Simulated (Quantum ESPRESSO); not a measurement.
# MnPt: energy against a fixed spin moment

Wanted: E(M) for MnPt from a parallel start.

Main program and level: Quantum ESPRESSO 7.5; PBE; plane waves with GBRV 1.5 PBE potentials, no spin-orbit coupling.

### 1. The starting structure

The structure is tetragonal, space group P4/mmm (No. 123). Conventional cell: a = 2.828 Å, b = 2.828 Å, c = 3.670 Å, α = 90.00°, β = 90.00°, γ = 90.00°. Nearest to Mn lie 8 Pt at 2.71 Å and 4 Mn at 2.83 Å. Nearest to Pt lie 8 Mn at 2.71 Å and 4 Pt at 2.83 Å. Farther neighbours are not listed.

The lattice constants were typed from memory of published values and not checked against a source.

### 2. No moment imposed

File pw.in:

```
&CONTROL
  calculation = 'scf'
  prefix = 'pwscf'
  outdir = './tmp'
  pseudo_dir = './pseudo'
  disk_io = 'nowf'
/
&SYSTEM
  ibrav = 0
  celldm(1) = 8
  nat = 4
  ntyp = 2
  ecutwfc = 40
  ecutrho = 280
  nbnd = 44
  occupations = 'smearing'
  smearing = 'fd'
  degauss = 0.00367493
  nspin = 2
  starting_magnetization(1) = 0.2333
  starting_magnetization(2) = 0
/
&ELECTRONS
  conv_thr = 8d-09
  electron_maxstep = 150
  mixing_beta = 0.3
/
ATOMIC_SPECIES
Mn     54.9380 mn_pbe_v1.5.uspp.F.UPF
Pt    195.0840 pt_pbe_v1.4.uspp.F.UPF
CELL_PARAMETERS alat
   0.9448630623129    0.0000000000000    0.0000000000000
   0.0000000000000    0.9448630623129    0.0000000000000
   0.0000000000000    0.0000000000000    0.8669118596721
ATOMIC_POSITIONS crystal
Mn      0.0000000000    0.0000000000    0.0000000000
Mn      0.5000000000    0.5000000000    0.0000000000
Pt      0.5000000000    0.0000000000    0.5000000000
Pt      0.0000000000    0.5000000000    0.5000000000
K_POINTS automatic
8 8 8 0 0 0
```

Launch:

```
$ OMP_NUM_THREADS=1 mpirun -n 4 pw.x -nk 4 -in pw.in > pw.out
```

Log:

```text
Program PWSCF v.7.5 starts

     Found identity + ( -0.5000 -0.5000  0.0000) symmetry
     This is a supercell, fractional translations are disabled
     Message from routine setup:
     using ibrav=0 with symmetry is DISCOURAGED, use correct ibrav instead

     K-points division:     npool     =       4
     Subspace diagonalization in iterative solution of the eigenvalue problem:

     G-vector sticks info
     --------------------
     sticks:   dense  smooth     PW     G-vecs:    dense   smooth      PW
     Sum        1281     725    225                31437    13511    2391

     Using Slab Decomposition

     bravais-lattice index     =            0
     lattice parameter (alat)  =       8.0000  a.u.
     unit-cell volume          =     396.2622 (a.u.)^3
     number of atoms/cell      =            4
     number of atomic types    =            2
     number of electrons       =        62.00
     number of Kohn-Sham states=           44
     kinetic-energy cutoff     =      40.0000  Ry
     charge density cutoff     =     280.0000  Ry
     scf convergence threshold =      8.0E-09
     mixing beta               =       0.3000
     number of iterations used =            8  plain     mixing
     Exchange-correlation=  SLA  PW   PBX  PBC
                           (   1   4   3   4   0   0   0)

     celldm(1)=   8.000000  celldm(2)=   0.000000  celldm(3)=   0.000000
     celldm(4)=   0.000000  celldm(5)=   0.000000  celldm(6)=   0.000000

     crystal axes: (cart. coord. in units of alat)
               a(1) = (   0.944863   0.000000   0.000000 )
               a(2) = (   0.000000   0.944863   0.000000 )
               a(3) = (   0.000000   0.000000   0.866912 )

     reciprocal axes: (cart. coord. in units 2 pi/alat)
               b(1) = (  1.058354  0.000000  0.000000 )
               b(2) = (  0.000000  1.058354  0.000000 )
               b(3) = (  0.000000  0.000000  1.153520 )

     PseudoPot. # 1 for Mn read from file:
     mn_pbe_v1.5.uspp.F.UPF
     Pseudo is Ultrasoft + core correction, Zval = 15.0
     Generated by new atomic code, or converted to UPF format
     Using radial grid of  859 points,  6 beta functions with:
                l(1) =   0
                l(2) =   0
                l(3) =   1
                l(4) =   1
                l(5) =   2
                l(6) =   2
     Q(r) pseudized with  8 coefficients,  rinner =    0.950   0.950   0.950
                                                       0.950   0.950

     PseudoPot. # 2 for Pt read from file:
     pt_pbe_v1.4.uspp.F.UPF
     Pseudo is Ultrasoft + core correction, Zval = 16.0
     Generated by new atomic code, or converted to UPF format
     Using radial grid of  985 points,  6 beta functions with:
                l(1) =   0
                l(2) =   0
                l(3) =   1
                l(4) =   1
                l(5) =   2
                l(6) =   2
     Q(r) pseudized with  8 coefficients,  rinner =    1.300   1.300   1.300
                                                       1.300   1.300

     atomic species   valence    mass     pseudopotential
     Mn               15.00    54.93800     Mn( 1.00)
     Pt               16.00   195.08400     Pt( 1.00)

     Starting magnetic structure
     atomic species   magnetization
     Mn              0.233
     Pt              0.000

     16 Sym. Ops., with inversion, found

   Cartesian axes

     site n.     atom                  positions (alat units)
         1        Mn     tau(   1) = (   0.0000000   0.0000000   0.0000000  )
         2        Mn     tau(   2) = (   0.4724315   0.4724315   0.0000000  )
         3        Pt     tau(   3) = (   0.4724315   0.0000000   0.4334559  )
         4        Pt     tau(   4) = (   0.0000000   0.4724315   0.4334559  )

     number of k points=    75  Fermi-Dirac smearing, width (Ry)=  0.0037
                       cart. coord. in units 2pi/alat
        k(    1) = (   0.0000000   0.0000000   0.0000000), wk =   0.0019531
        k(    2) = (   0.0000000   0.0000000   0.1441900), wk =   0.0039062
        k(    3) = (   0.0000000   0.0000000   0.2883800), wk =   0.0039062
        k(    4) = (   0.0000000   0.0000000   0.4325699), wk =   0.0039062
        k(    5) = (   0.0000000   0.0000000  -0.5767599), wk =   0.0019531
        [... 70 further k-points ...]

     Dense  grid:    31437 G-vectors     FFT dimensions: (  45,  45,  40)

     Smooth grid:    13511 G-vectors     FFT dimensions: (  32,  32,  27)

     Check: negative core charge=   -0.000034
     Generating pointlists ...
     new r_m :   0.2645 (alat units)  2.1158 (a.u.) for type    1
     new r_m :   0.2645 (alat units)  2.1158 (a.u.) for type    2

     Initial potential from superposition of free atoms

     starting charge      59.9998, renormalised to      62.0000

     negative rho (up, down):  1.900E-01 1.903E-01
     Starting wfcs are   50 randomized atomic wfcs

     Self-consistent Calculation

     iteration #  1     ecut=    40.00 Ry     beta= 0.30
     Davidson diagonalization with overlap
     ethr =  1.00E-02,  avg # of iterations =  2.8

     negative rho (up, down):  1.800E-01 1.800E-01

     total energy              =    -843.21837026 Ry
     estimated scf accuracy    <       4.63434268 Ry

     total magnetization       =     4.91 Bohr mag/cell
     absolute magnetization    =     5.34 Bohr mag/cell

     iteration #  2     ecut=    40.00 Ry     beta= 0.30
     Davidson diagonalization with overlap
     ethr =  7.47E-03,  avg # of iterations =  2.0

     negative rho (up, down):  1.800E-01 1.792E-01

     total energy              =    -843.40678971 Ry
     estimated scf accuracy    <       2.02412352 Ry

     total magnetization       =     6.58 Bohr mag/cell
     absolute magnetization    =     6.63 Bohr mag/cell

     iteration #  3     ecut=    40.00 Ry     beta= 0.30
     Davidson diagonalization with overlap
     ethr =  3.26E-03,  avg # of iterations =  1.9

     negative rho (up, down):  1.779E-01 1.763E-01

     total energy              =    -843.65657358 Ry
     estimated scf accuracy    <       2.06762674 Ry

     total magnetization       =     5.83 Bohr mag/cell
     absolute magnetization    =     6.02 Bohr mag/cell

     [... further iterations left out ...]

     iteration # 11     ecut=    40.00 Ry     beta= 0.30
     Davidson diagonalization with overlap
     ethr =  1.29E-07,  avg # of iterations =  1.1

     negative rho (up, down):  1.790E-01 1.713E-01

     total energy              =    -843.90305469 Ry
     estimated scf accuracy    <       0.00000948 Ry

     total magnetization       =     8.38 Bohr mag/cell
     absolute magnetization    =     8.59 Bohr mag/cell

     iteration # 12     ecut=    40.00 Ry     beta= 0.30
     Davidson diagonalization with overlap
     ethr =  1.53E-08,  avg # of iterations =  2.0

     negative rho (up, down):  1.790E-01 1.713E-01

     total energy              =    -843.90305642 Ry
     estimated scf accuracy    <       0.00000077 Ry

     total magnetization       =     8.39 Bohr mag/cell
     absolute magnetization    =     8.60 Bohr mag/cell

     iteration # 13     ecut=    40.00 Ry     beta= 0.30
     Davidson diagonalization with overlap
     ethr =  1.24E-09,  avg # of iterations =  2.6

     negative rho (up, down):  1.790E-01 1.713E-01

     total energy              =    -843.90305671 Ry
     estimated scf accuracy    <       0.00000004 Ry

     total magnetization       =     8.39 Bohr mag/cell
     absolute magnetization    =     8.60 Bohr mag/cell

     iteration # 14     ecut=    40.00 Ry     beta= 0.30
     Davidson diagonalization with overlap
     ethr =  6.46E-11,  avg # of iterations =  3.4

     negative rho (up, down):  1.790E-01 1.713E-01

     Magnetic moment per site  (integrated on atomic sphere of radius R)
     atom   1 (R=0.264)  charge= 13.6112  magn=  3.7492
     atom   2 (R=0.264)  charge= 13.6116  magn=  3.7492
     atom   3 (R=0.264)  charge= 13.9034  magn=  0.3680
     atom   4 (R=0.264)  charge= 13.9034  magn=  0.3680

     End of self-consistent calculation

     Number of k-points >= 100: set verbosity='high' to print the bands.

     the Fermi energy is    18.8956 ev

!    total energy              =    -843.90305677 Ry
     estimated scf accuracy    <          4.0E-09 Ry
     smearing contrib. (-TS)   =      -0.00130657 Ry
     internal energy E=F+TS    =    -843.90175020 Ry

     The total energy is F=E-TS. E is the sum of the following terms:
     one-electron contribution =    -238.63813917 Ry
     hartree contribution      =     162.16818393 Ry
     xc contribution           =    -167.27518675 Ry
     ewald contribution        =    -600.15660822 Ry

     total magnetization       =     8.39 Bohr mag/cell
     absolute magnetization    =     8.60 Bohr mag/cell

     convergence has been achieved in  14 iterations

=------------------------------------------------------------------------------=
   JOB DONE.
=------------------------------------------------------------------------------=
```

Elapsed: 23 s, on 4 MPI ranks of AMD EPYC 9B45 (Zen 5), shared host; peak memory 0.55 GiB; 90 s of CPU time.

Spin moment in the atom's sphere by atom:

```tsv
atom	spin moment in the atom's sphere (μB)
Mn1	3.75
Mn2	3.75
Pt3	0.37
Pt4	0.37
```

Read from the output:

```yaml
smearing_term_ts: 0.01778 eV
magnetization: 8.388 μB
absolute_magnetization: 8.598 μB
final_state: ferromagnetic
```

### 3. Moment fixed at 0 μB

The two spin channels are filled to separate Fermi energies, so that the total moment meets the target. Half of the up one less the down one is the slope dE/dM.

pw.in, as its differences from that of step 2:

```diff
@@ -14,3 +14,3 @@
   ecutrho = 280
-  nbnd = 44
+  nbnd = 46
   occupations = 'smearing'
@@ -19,4 +19,5 @@
   nspin = 2
-  starting_magnetization(1) = 0.2333
+  starting_magnetization(1) = 0.0117
   starting_magnetization(2) = 0
+  tot_magnetization = 0
 /
```

Log:

```text
     [... lines left out ...]
Program PWSCF v.7.5 starts
     [... lines left out ...]
     number of atoms/cell      =            4
     [... lines left out ...]
     number of electrons       =        62.00 (up:  31.00, down:  31.00)
     number of Kohn-Sham states=           46
     kinetic-energy cutoff     =      40.0000  Ry
     charge density cutoff     =     280.0000  Ry
     scf convergence threshold =      8.0E-09
     [... lines left out ...]
     16 Sym. Ops., with inversion, found
     [... lines left out ...]
     number of k points=    75  Fermi-Dirac smearing, width (Ry)=  0.0037
     [... lines left out ...]
     iteration # 27     ecut=    40.00 Ry     beta= 0.30
     [... lines left out ...]
     Magnetic moment per site  (integrated on atomic sphere of radius R)
     atom   1 (R=0.264)  charge= 13.6554  magn=  0.0002
     atom   2 (R=0.264)  charge= 13.6559  magn=  0.0001
     atom   3 (R=0.264)  charge= 13.8186  magn= -0.0001
     atom   4 (R=0.264)  charge= 13.8186  magn= -0.0001
     [... lines left out ...]
     the spin up/dw Fermi energies are    18.7180   18.7181 ev
!    total energy              =    -843.76064750 Ry
     estimated scf accuracy    <          6.0E-09 Ry
     smearing contrib. (-TS)   =      -0.00657228 Ry
     [... lines left out ...]
     total magnetization       =     0.00 Bohr mag/cell
     absolute magnetization    =     0.00 Bohr mag/cell
     convergence has been achieved in  27 iterations
```

It took 41 s on 4 MPI ranks; peak memory 0.56 GiB; 2.7 min of CPU time.

Read from the output:

```
magnetization                                 : 0 μB
absolute magnetization                        : 0 μB
half the difference of the two Fermi energies : -0.1 meV
largest moment                                : 0 μB
```

### 4. Moment fixed at 1.029 μB

pw.in, as its differences from that of step 3:

```diff
@@ -14,3 +14,3 @@
   ecutrho = 280
-  nbnd = 46
+  nbnd = 47
   occupations = 'smearing'
@@ -19,5 +19,5 @@
   nspin = 2
-  starting_magnetization(1) = 0.0117
+  starting_magnetization(1) = 0.0343
   starting_magnetization(2) = 0
-  tot_magnetization = 0
+  tot_magnetization = 1.029
 /
```

Log:

```text
     [... lines left out ...]
Program PWSCF v.7.5 starts
     [... lines left out ...]
     number of atoms/cell      =            4
     [... lines left out ...]
     number of electrons       =        62.00 (up:  31.51, down:  30.49)
     number of Kohn-Sham states=           47
     kinetic-energy cutoff     =      40.0000  Ry
     charge density cutoff     =     280.0000  Ry
     scf convergence threshold =      8.0E-09
     [... lines left out ...]
     16 Sym. Ops., with inversion, found
     [... lines left out ...]
     number of k points=    75  Fermi-Dirac smearing, width (Ry)=  0.0037
     [... lines left out ...]
     iteration # 24     ecut=    40.00 Ry     beta= 0.30
     [... lines left out ...]
     Magnetic moment per site  (integrated on atomic sphere of radius R)
     atom   1 (R=0.264)  charge= 13.6521  magn=  0.6770
     atom   2 (R=0.264)  charge= 13.6525  magn=  0.6770
     atom   3 (R=0.264)  charge= 13.8225  magn= -0.1546
     atom   4 (R=0.264)  charge= 13.8225  magn= -0.1546
     [... lines left out ...]
     the spin up/dw Fermi energies are    18.5880   18.9735 ev
!    total energy              =    -843.77042398 Ry
     estimated scf accuracy    <          6.2E-09 Ry
     smearing contrib. (-TS)   =      -0.00517856 Ry
     [... lines left out ...]
     total magnetization       =     1.03 Bohr mag/cell
     absolute magnetization    =     1.83 Bohr mag/cell
     convergence has been achieved in  24 iterations
```

It took 39 s on 4 MPI ranks; peak memory 0.56 GiB; 2.6 min of CPU time.

Spin moment in the atom's sphere by atom:

```tsv
atom	spin moment in the atom's sphere (μB)
Mn1	0.677
Mn2	0.677
Pt3	-0.155
Pt4	-0.155
```

Read from the output:

```yaml
magnetization: 1.029 μB
absolute_magnetization: 1.828 μB
half_the_difference_of_the_two_fermi_energies: -192.8 meV
```

### 5. Moment fixed at 2.059 μB

pw.in, as its differences from that of step 4:

```diff
@@ -19,5 +19,5 @@
   nspin = 2
-  starting_magnetization(1) = 0.0343
+  starting_magnetization(1) = 0.0686
   starting_magnetization(2) = 0
-  tot_magnetization = 1.029
+  tot_magnetization = 2.059
 /
```

Log:

```text
     [... lines left out ...]
Program PWSCF v.7.5 starts
     [... lines left out ...]
     number of atoms/cell      =            4
     [... lines left out ...]
     number of electrons       =        62.00 (up:  32.03, down:  29.97)
     number of Kohn-Sham states=           47
     kinetic-energy cutoff     =      40.0000  Ry
     charge density cutoff     =     280.0000  Ry
     scf convergence threshold =      8.0E-09
     [... lines left out ...]
     16 Sym. Ops., with inversion, found
     [... lines left out ...]
     number of k points=    75  Fermi-Dirac smearing, width (Ry)=  0.0037
     [... lines left out ...]
     iteration # 21     ecut=    40.00 Ry     beta= 0.30
     [... lines left out ...]
     Magnetic moment per site  (integrated on atomic sphere of radius R)
     atom   1 (R=0.264)  charge= 13.6489  magn=  1.1961
     atom   2 (R=0.264)  charge= 13.6493  magn=  1.1962
     atom   3 (R=0.264)  charge= 13.8269  magn= -0.1493
     atom   4 (R=0.264)  charge= 13.8269  magn= -0.1493
     [... lines left out ...]
     the spin up/dw Fermi energies are    18.5487   19.0501 ev
!    total energy              =    -843.78791410 Ry
     estimated scf accuracy    <          3.3E-09 Ry
     smearing contrib. (-TS)   =      -0.00403503 Ry
     [... lines left out ...]
     total magnetization       =     2.06 Bohr mag/cell
     absolute magnetization    =     2.85 Bohr mag/cell
     convergence has been achieved in  21 iterations
```

Elapsed: 33 s, on 4 MPI ranks; peak memory 0.56 GiB.

This step gave:

```
magnetization                                 : 2.059 μB
absolute magnetization                        : 2.853 μB
half the difference of the two Fermi energies : -250.7 meV
largest moment                                : 1.196 μB
```

### 6. All moments

The runs not shown differ in the target, the start and the number of states alone. The point at 8.39 μB is the free run, entered with slope zero.

Energy over the lowest against total spin moment:

```tsv
total spin moment (μB a cell)	energy over the lowest (meV a cell)
0.00	1938
1.03	1805
2.06	1567
3.09	1307
4.12	1056
5.15	793
6.18	482
7.21	185
8.24	4.28
8.39	0
9.27	171
10.29	945
11.32	2319
```

Table of dE/dM by total spin moment:

```tsv
total spin moment (μB a cell)	dE/dM (meV/μB)
0.00	-0.0835
1.03	-193
2.06	-251
3.09	-246
4.12	-247
5.15	-275
6.18	-306
7.21	-259
8.24	-54.4
8.39	0
9.27	389
10.29	1021
11.32	1667
```

Table of largest site moment by total spin moment:

```tsv
total spin moment (μB a cell)	largest site moment (μB)
0.00	1.7e-4
1.03	0.677
2.06	1.20
3.09	1.64
4.12	2.07
5.15	2.54
6.18	3.00
7.21	3.38
8.24	3.70
8.39	3.75
9.27	3.97
10.29	4.17
11.32	4.31
```

### 7. Results

```yaml
moment_of_the_free_run: 8.39 μB a cell
energy_at_zero_total_moment: 1938 meV a cell over the lowest
delta_e_delta_m2_from_the_lowest_point_to_9p27_and_to_8p24_mu_b: 222 and 185 meV/μB²
```

What this shows: At zero total moment the site moments vanish, so the 1938 meV a cell is the energy of forming them. The points show one minimum alone. All runs start parallel; opposed orders may lie lower.

[Logs and program files are shortened in this print: banners, set-up blocks, solver, clock and traceback lines can be left out without a mark of their own.]

[Logs are printed without paths, hosts, clocks, repeated set-up lines and the standing remarks that a program may print on its own settings, such as how far it seeks lower states.]

[Hosts, paths, dates, database ids (printed as entryN), source tags and the programs' standing remarks are cut or masked in the printed files.]

[Where a cell is said to come from a database of computed structures, the database is the Materials Project.]
